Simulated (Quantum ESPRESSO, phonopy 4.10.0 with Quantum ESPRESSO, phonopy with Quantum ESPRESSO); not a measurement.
# WSe2, 1 layer: phonons by finite displacements

How does WSe2, 1 layer vibrate?

Method: DFT PBEsol+D3(BJ), plane waves, GBRV ultrasoft pseudopotentials (first level), in Quantum ESPRESSO 7.5.

This is a report of a sequence of runs, with most program output left out.

## 1. The starting structure

The cell holds 3 atoms: 1 W and 2 Se. Cell: a = 3.280 Å, b = 3.280 Å, c = 18.360 Å, α = 90.0°, β = 90.0°, γ = 120.0°. Vacuum lies along c.

## 2. Relaxing the cell, Quantum ESPRESSO PBEsol+D3(BJ)

A level has its own equilibrium cell, which is sought here; levels that aren't relaxed below take the first one's cell. Plane waves with GBRV ultrasoft potentials: the basis doesn't move with the atoms and converges with the cutoff.

The input, relax.py:

```python
import os
import numpy as np
from ase.io import read, write
from ase.calculators.espresso import Espresso, EspressoProfile
from ase.constraints import FixSymmetry
from ase.optimize import BFGS
from ase.filters import FrechetCellFilter

def calculator(label):
    return Espresso(profile=EspressoProfile(command='mpirun -n 4 pw.x -nk 4', pseudo_dir=os.path.abspath('pseudo')), directory=label,
                    pseudopotentials={'W': 'W.upf', 'Se': 'Se.upf'}, kpts=(9, 9, 1),
                    input_data=dict(ecutwfc=54.0, ecutrho=324.0, occupations='smearing', smearing='gaussian', degauss=0.002, conv_thr=1e-10,
                                    mixing_beta=0.7, electron_maxstep=200, tprnfor=True, tstress=True, disk_io='none', vdw_corr='dft-d3', dftd3_version=4))

atoms = read('POSCAR')
atoms.set_constraint(FixSymmetry(atoms, symprec=1e-3))
atoms.calc = calculator('relax')
opt = BFGS(FrechetCellFilter(atoms, mask=[1, 1, 0, 0, 0, 1]), trajectory='relax.traj')
if not opt.run(fmax=0.002, steps=80):
    raise RuntimeError('relaxation not converged')
print('cell', atoms.cell.cellpar().round(4), 'volume per atom', round(atoms.get_volume() / len(atoms), 4))
```

The input, POSCAR:

```
W  Se
 1.0000000000000000
     1.6399999999999999   -2.8405633244129582    0.0000000000000000
     1.6399999999999999    2.8405633244129582    0.0000000000000000
     0.0000000000000000    0.0000000000000000   18.3599999999999994
 W   Se 
   1   2
Direct
  0.3333333333333333  0.6666666666666666  0.5000000000000000
  0.6666666666666666  0.3333333333333333  0.5915032679738562
  0.6666666666666666  0.3333333333333333  0.4084967320261438
```

Launch:

```console
$ python relax.py
```

Wall time 2.8 min (4 MPI ranks of Arm Neoverse N1, shared host).

Step by step:

| step | energy less that of the first step (eV) | largest force (eV/Å) | volume (Å³) |
| --- | --- | --- | --- |
| 1 | 0.0000 | 0.2368 | 171.06 |
| 2 | -0.0060 | 0.1317 | 170.35 |
| 3 | -0.0128 | 0.1276 | 168.37 |
| 4 | -0.0133 | 0.1143 | 168.18 |
| 5 | -0.0148 | 0.0015 | 167.12 |

| cell as run | before | after | change |
| --- | --- | --- | --- |
| a (Å) | 3.280 | 3.242 | -1.2 % |
| b (Å) | 3.280 | 3.242 | -1.2 % |

Final coordinates:

```
CELL_PARAMETERS angstrom
1.62098 -2.80763 0.00000
1.62098 2.80763 0.00000
0.00000 0.00000 18.36000
ATOMIC_POSITIONS crystal
W 0.33333 0.66667 0.50000
Se 0.66667 0.33333 0.59157
Se 0.66667 0.33333 0.40843
```

Numbers from this step:

| Quantity | Value |
| --- | --- |
| area per atom | 3.034 Å² |

The cutoff is raised for this step, since the stress converges more slowly than the forces and a low one would shrink the cell.

## 3. Forces on displaced supercells, Quantum ESPRESSO PBEsol+D3(BJ) (own cell)

Moving one atom of a 3×3×1 supercell by 0.02 Å and reading all forces gives a row of force constants; symmetry keeps the number of cells small.

The input, forces.py:

```python
import os
import numpy as np
from ase.io import read, write
from ase.calculators.espresso import Espresso, EspressoProfile
from glob import glob

def calculator(label):
    return Espresso(profile=EspressoProfile(command='mpirun -n 4 pw.x', pseudo_dir=os.path.abspath('pseudo')), directory=label,
                    pseudopotentials={'W': 'W.upf', 'Se': 'Se.upf'}, kpts=(3, 3, 1),
                    input_data=dict(ecutwfc=40.0, ecutrho=240.0, occupations='smearing', smearing='gaussian', degauss=0.002, conv_thr=1e-10,
                                    mixing_beta=0.7, electron_maxstep=200, tprnfor=True, tstress=False, disk_io='none', vdw_corr='dft-d3', dftd3_version=4))

forces = []
for name in sorted(glob('POSCAR-*')):
    atoms = read(name, format='vasp')
    atoms.calc = calculator(name.replace('POSCAR', 'disp'))
    forces.append(atoms.get_forces())
    print(name, 'energy', round(atoms.get_potential_energy(), 6), 'eV  largest force', round(float(abs(forces[-1]).max()), 5), 'eV/A', flush=True)
np.save('forces.npy', np.array(forces))
```

The input, POSCAR:

```
W  Se
 1.0000000000000000
     1.6209839077794632   -2.8076264865255736    0.0000000000000000
     1.6209839077794632    2.8076264865255736    0.0000000000000000
     0.0000000000000000    0.0000000000000000   18.3599999999999959
 W   Se 
   1   2
Direct
  0.3333333333333333  0.6666666666666666  0.5000000000000000
  0.6666666666666666  0.3333333333333333  0.5915692000000000
  0.6666666666666666  0.3333333333333333  0.4084308000000000
```

The input, displace.py:

```python
import phonopy
from phonopy.interface.calculator import read_crystal_structure, write_supercells_with_displacements

cell, info = read_crystal_structure('POSCAR', interface_mode='vasp')
ph = phonopy.Phonopy(cell, supercell_matrix=[3, 3, 1], primitive_matrix='P')
ph.generate_displacements(distance=0.02, is_diagonal=False)
write_supercells_with_displacements('vasp', ph.supercell, ph.supercells_with_displacements)
ph.save('phonopy_disp.yaml')
print(len(ph.supercells_with_displacements), 'displaced supercells of', len(ph.supercell), 'atoms')
```

Launch:

```console
$ python displace.py
$ python forces.py
```

Wall time 84 min (4 MPI ranks); 5.6 h of CPU time.

The largest force components lie between 0.20 and 0.56 eV/Å. The forces are taken at 40 Ry, well under the cutoff of the relaxation, so they carry a larger basis error.

## 4. From forces to phonons, Quantum ESPRESSO PBEsol+D3(BJ) (own cell)

Forces over shifts give the constants, symmetry fills in the rest, and the drift of the forces is removed so that the acoustic modes vanish at Γ. Only wavevectors that fit the supercell are exact.

The input, phonons.py:

```python
import numpy as np
import phonopy

ph = phonopy.load('phonopy_disp.yaml', produce_fc=False, is_nac=False)
f = np.load('forces.npy')
ph.forces = f - f.mean(axis=1, keepdims=True)
ph.produce_force_constants()
ph.symmetrize_force_constants()
ph.run_mesh([3, 3, 1], is_gamma_center=True)
for q, w, x in zip(ph.mesh.qpoints, ph.mesh.weights, ph.mesh.frequencies):
    print('q', np.round(q, 4), 'weight', w, 'THz', np.round(x, 3))
ph.run_mesh([15, 15, 1], is_gamma_center=True)
ph.run_thermal_properties(temperatures=[100, 300], cutoff_frequency=0.05)
for t, F, S, C in zip(*ph.thermal_properties.thermal_properties):
    print(f'T {t:.0f} K  F {F:.3f} kJ/mol  S {S:.3f} J/K/mol  Cv {C:.3f} J/K/mol')
```

Launch:

```console
$ python phonons.py
```

Worked out from the results:

* share of modes beyond 3i cm⁻¹ on the dense interpolated mesh: 0
* mean frequency: 191.1 cm⁻¹
* lowest frequency on the path: 0 cm⁻¹
* highest optical zone-centre mode (no LO-TO term): 313.1 cm⁻¹
* lowest optical zone-centre mode: 175.3 cm⁻¹
* lowest mode on the q mesh (acoustic ones at the zone centre apart): 90.42 cm⁻¹
* zero-point energy per atom: 35.52 meV
* heat capacity at 300 K: 23.07 J/(mol atoms K)
* vibrational entropy at 300 K: 30.76 J/(mol atoms K)

No LO-TO term; unit eigenvectors of the mass-weighted matrix. Modes at Γ, with each element's share of the kinetic energy:

| mode | frequency (cm⁻¹) | W % | Se % |
| --- | --- | --- | --- |
| 1 | 0.0 | 54 | 46 |
| 2 | 0.0 | 54 | 46 |
| 3 | 0.0 | 54 | 46 |
| 4 | 175.3 | 0 | 100 |
| 5 | 175.3 | 0 | 100 |
| 6 | 249.9 | 46 | 54 |
| 7 | 249.9 | 46 | 54 |
| 8 | 250.8 | 0 | 100 |
| 9 | 313.1 | 46 | 54 |

Displacements in mode 5 (175.3 cm⁻¹), the largest set to 1:
```
W1   0.00  0.00  0.00
Se2  0.63  1.00  0.00
Se3 -0.63 -1.00  0.00
```

Displacements in mode 9 (313.1 cm⁻¹), the largest set to 1:
```
W1   0.00  0.00  0.86
Se2  0.00  0.00 -1.00
Se3  0.00  0.00 -1.00
```

Frequencies (cm⁻¹) at each irreducible wavevector; negative means imaginary. Frequencies by wavevector:

| q (fractions) | star | mode 1 | mode 2 | mode 3 | mode 4 | mode 5 | mode 6 | mode 7 | mode 8 | mode 9 |
| --- | --- | --- | --- | --- | --- | --- | --- | --- | --- | --- |
| 0 0 0 | 1 | 0 | 0 | 0 | 175.3 | 175.3 | 249.9 | 249.9 | 250.8 | 313.1 |
| 0.3333 0 0 | 6 | 90.42 | 92.19 | 127.7 | 190.1 | 218.1 | 224.2 | 246.6 | 270.4 | 273.5 |
| 0.3333 0.3333 0 | 2 | 99.62 | 125 | 143.1 | 210.7 | 215.3 | 217 | 258.8 | 259.7 | 261.6 |

Phonopy, no LO-TO term. The phonon branches at the labelled points (cm⁻¹):

| point | branch 1 | branch 2 | branch 3 | branch 4 | branch 5 | branch 6 | branch 7 | branch 8 | branch 9 |
| --- | --- | --- | --- | --- | --- | --- | --- | --- | --- |
| Γ | 0 | 0 | 0 | 175 | 175 | 250 | 250 | 251 | 313 |
| halfway | 65 | 75 | 112 | 185 | 209 | 225 | 248 | 270 | 286 |
| M | 103 | 122 | 133 | 195 | 216 | 230 | 245 | 266 | 269 |
| halfway | 106 | 122 | 133 | 206 | 214 | 222 | 253 | 262 | 266 |
| K | 100 | 125 | 143 | 211 | 215 | 217 | 259 | 260 | 262 |
| halfway | 76 | 88 | 117 | 190 | 213 | 222 | 250 | 269 | 280 |
| Γ | 0 | 0 | 0 | 175 | 175 | 250 | 250 | 251 | 313 |

The phonon density of states has structure finer than the step of the table below, so its rows give means over 10 cm⁻¹, whole bins alone (the curve runs from -10 to 332 cm⁻¹). Peaks (cm⁻¹: height): Se 104.2: 0.0302, 194.6: 0.0473, 218.3: 0.122, 248.5: 0.0559, 267.9: 0.101; W 104.2: 0.0454, 130.0: 0.0337, 248.5: 0.0508, 267.9: 0.0559.

Phonopy on the run's constants, 21x21x1 mesh, Gaussian sigma 2.4 cm-1. Table of phonon density of states by wavenumber; means over each step; values in 1/cm⁻¹/cell:

| wavenumber (cm⁻¹) | Se | W |
| --- | --- | --- |
| 0 | 3.9e-4 | 4.5e-4 |
| 10 | 0.00123 | 0.00139 |
| 20 | 0.00221 | 0.00245 |
| 30 | 0.00309 | 0.00338 |
| 40 | 0.00398 | 0.00428 |
| 50 | 0.00485 | 0.00517 |
| 60 | 0.00536 | 0.00571 |
| 70 | 0.00680 | 0.00730 |
| 80 | 0.00891 | 0.00966 |
| 90 | 0.0117 | 0.0128 |
| 100 | 0.0230 | 0.0313 |
| 110 | 0.0166 | 0.0233 |
| 120 | 0.0193 | 0.0248 |
| 130 | 0.0193 | 0.0284 |
| 140 | 0.00575 | 0.00669 |
| 150 | 1.7e-4 | 1.8e-4 |
| 160 | 0 | 0 |
| 170 | 0.00231 | 9.5e-7 |
| 180 | 0.0234 | 4.7e-5 |
| 190 | 0.0370 | 1.8e-4 |
| 200 | 0.0381 | 3.7e-4 |
| 210 | 0.0509 | 4.6e-4 |
| 220 | 0.103 | 0.00201 |
| 230 | 0.0333 | 0.00224 |
| 240 | 0.00945 | 0.00572 |
| 250 | 0.0412 | 0.0368 |
| 260 | 0.0420 | 0.0285 |
| 270 | 0.0660 | 0.0380 |
| 280 | 0.00754 | 0.00692 |
| 290 | 0.00515 | 0.00477 |
| 300 | 0.00435 | 0.00388 |
| 310 | 0.00305 | 0.00265 |
| 320 | 1.5e-4 | 1.3e-4 |

Harmonic thermodynamic functions per atom, summed by phonopy over a mesh off the zone centre; melting is ignored. Thermodynamic functions:

| T (K) | F_vib (meV/atom) | S (J/mol-atom/K) | C_V (J/mol-atom/K) |
| --- | --- | --- | --- |
| 0 | 35.52 | 0 | 0 |
| 50 | 35.02 | 2.876 | 5.444 |
| 100 | 31.9 | 9.394 | 13.88 |
| 200 | 15.44 | 21.77 | 21.04 |
| 300 | -12.03 | 30.76 | 23.07 |
| 400 | -47.57 | 37.52 | 23.86 |
| 500 | -89.34 | 42.89 | 24.24 |
| 600 | -136.2 | 47.34 | 24.45 |
| 700 | -187.2 | 51.12 | 24.58 |
| 800 | -241.9 | 54.4 | 24.67 |
| 900 | -299.9 | 57.31 | 24.72 |
| 1000 | -360.6 | 59.92 | 24.77 |

The lowest mode on the 3×3×1 mesh, acoustic ones at Γ apart, lies at 90 cm⁻¹.

## 5. Relaxing the cell, Quantum ESPRESSO PBEsol+D2

The potential files stay those of the level before.

This step: DFT PBEsol+D2, plane waves, GBRV ultrasoft pseudopotentials (Quantum ESPRESSO 7.5).

relax.py, as its differences from that of step 2:

```diff
@@ -12,3 +12,3 @@
                     input_data=dict(ecutwfc=54.0, ecutrho=324.0, occupations='smearing', smearing='gaussian', degauss=0.002, conv_thr=1e-10,
-                                    mixing_beta=0.7, electron_maxstep=200, tprnfor=True, tstress=True, disk_io='none', vdw_corr='dft-d3', dftd3_version=4))
+                                    mixing_beta=0.7, electron_maxstep=200, tprnfor=True, tstress=True, disk_io='none', vdw_corr='grimme-d2'))
```

POSCAR is that of step 3.

Launch:

```console
$ python relax.py
```

The job ended after 3.8 min (4 MPI ranks).

The steps of the relaxation:

| step | energy less that of the first step (eV) | largest force (eV/Å) | volume (Å³) |
| --- | --- | --- | --- |
| 1 | 0.0000 | 0.0303 | 167.12 |
| 2 | -0.0018 | 0.0494 | 167.52 |
| 3 | -0.0076 | 0.1277 | 170.15 |
| 4 | -0.0081 | 0.1028 | 170.45 |
| 5 | -0.0088 | 0.0129 | 170.81 |
| 6 | -0.0088 | 0.0012 | 170.74 |
| 7 | -0.0088 | 0.0001 | 170.71 |

| cell as run | before | after | change |
| --- | --- | --- | --- |
| a (Å) | 3.242 | 3.277 | +1.1 % |
| b (Å) | 3.242 | 3.277 | +1.1 % |

The atoms that moved most (Å, along periodic axes as changes of fractional coordinates times the final cell, across vacuum about the mean position):

| atom | dx | dy | dz | length |
| --- | --- | --- | --- | --- |
| Se2 | 0.000 | 0.000 | -0.015 | 0.015 |
| Se3 | 0.000 | 0.000 | 0.015 | 0.015 |

Final coordinates:

```xyz
3
Lattice="1.6383 -2.8377 0.0000 1.6383 2.8377 0.0000 0.0000 0.0000 18.3600" Properties=species:S:1:pos:R:3
W     1.6383    0.9459    9.1800
Se    1.6383   -0.9459   10.8464
Se    1.6383   -0.9459    7.5136
```

Worked out from the results:

```
area per atom : 3.099 Å²
```

The cutoff is raised for this step, since the stress converges more slowly than the forces and a low one would shrink the cell.

## 6. Forces on displaced supercells, Quantum ESPRESSO PBEsol+D2 (own cell)

forces.py, as its differences from that of step 3:

```diff
@@ -10,3 +10,3 @@
                     input_data=dict(ecutwfc=40.0, ecutrho=240.0, occupations='smearing', smearing='gaussian', degauss=0.002, conv_thr=1e-10,
-                                    mixing_beta=0.7, electron_maxstep=200, tprnfor=True, tstress=False, disk_io='none', vdw_corr='dft-d3', dftd3_version=4))
+                                    mixing_beta=0.7, electron_maxstep=200, tprnfor=True, tstress=False, disk_io='none', vdw_corr='grimme-d2'))
```

The input, POSCAR:

```
W  Se
 1.0000000000000000
     1.6383246943145320   -2.8376616098475194    0.0000000000000000
     1.6383246943145324    2.8376616098475194    0.0000000000000000
     0.0000000000000000    0.0000000000000000   18.3599999999999959
 W   Se 
   1   2
Direct
  0.3333333333333334  0.6666666666666667  0.5000000000000000
  0.6666666666666667  0.3333333333333334  0.5907637000000000
  0.6666666666666667  0.3333333333333334  0.4092363000000000
```

displace.py is that of step 3.

Launch:

```console
$ python displace.py
$ python forces.py
```

Wall time 85 min (4 MPI ranks).

The largest force components lie between 0.19 and 0.54 eV/Å. The forces are taken at 40 Ry, well under the cutoff of the relaxation, so they carry a larger basis error.

## 7. From forces to phonons, Quantum ESPRESSO PBEsol+D2 (own cell)

phonons.py is that of step 4.

Launch:

```console
$ python phonons.py
```

Numbers from this step:

```
mean frequency                                                     : 184.4 cm⁻¹
highest optical zone-centre mode (no LO-TO term)                   : 310.3 cm⁻¹
lowest optical zone-centre mode                                    : 173.0 cm⁻¹
lowest mode on the q mesh (acoustic ones at the zone centre apart) : 80.36 cm⁻¹
zero-point energy per atom                                         : 34.29 meV
heat capacity at 300 K                                             : 23.17 J/(mol atoms K)
vibrational entropy at 300 K                                       : 31.92 J/(mol atoms K)
```

No LO-TO term; unit eigenvectors of the mass-weighted matrix. Modes at Γ, with each element's share of the kinetic energy:

| mode | frequency (cm⁻¹) | W % | Se % |
| --- | --- | --- | --- |
| 1 | 0.0 | 54 | 46 |
| 2 | 0.0 | 54 | 46 |
| 3 | 0.0 | 54 | 46 |
| 4 | 173.0 | 0 | 100 |
| 5 | 173.0 | 0 | 100 |
| 6 | 247.0 | 46 | 54 |
| 7 | 247.0 | 46 | 54 |
| 8 | 249.2 | 0 | 100 |
| 9 | 310.3 | 46 | 54 |

Frequencies (cm⁻¹) at each irreducible wavevector; negative means imaginary. Frequencies by wavevector:

| q (fractions) | star | mode 1 | mode 2 | mode 3 | mode 4 | mode 5 | mode 6 | mode 7 | mode 8 | mode 9 |
| --- | --- | --- | --- | --- | --- | --- | --- | --- | --- | --- |
| 0 0 0 | 1 | 0 | 0 | 0 | 173 | 173 | 247 | 247 | 249.2 | 310.3 |
| 0.3333 0 0 | 6 | 80.36 | 85.62 | 115.7 | 185.4 | 211.9 | 218.5 | 241.1 | 265.4 | 268.7 |
| 0.3333 0.3333 0 | 2 | 84.04 | 115.5 | 131.2 | 205.9 | 208.5 | 209.8 | 250.3 | 252 | 257.6 |

Phonopy, no LO-TO term. The phonon branches at the labelled points (cm⁻¹):

| point | branch 1 | branch 2 | branch 3 | branch 4 | branch 5 | branch 6 | branch 7 | branch 8 | branch 9 |
| --- | --- | --- | --- | --- | --- | --- | --- | --- | --- |
| Γ | 0 | 0 | 0 | 173 | 173 | 247 | 247 | 249 | 310 |
| halfway | 60 | 66 | 101 | 181 | 203 | 221 | 244 | 265 | 282 |
| M | 92 | 114 | 121 | 190 | 211 | 222 | 238 | 259 | 263 |
| halfway | 92 | 113 | 122 | 200 | 209 | 215 | 246 | 256 | 260 |
| K | 84 | 116 | 131 | 206 | 208 | 210 | 250 | 252 | 258 |
| halfway | 71 | 78 | 106 | 186 | 207 | 217 | 244 | 265 | 275 |
| Γ | 0 | 0 | 0 | 173 | 173 | 247 | 247 | 249 | 310 |

(Continued in part 2 of 2.)

[Host names and launcher messages were left out of these logs when they were recorded.]

[Logs are printed without paths, hosts, clocks, repeated set-up lines and the standing remarks that a program may print on its own settings, such as how far it seeks lower states.]

[Hosts, paths, dates, database ids (printed as entryN), source tags and the programs' standing remarks are cut or masked in the printed files.]
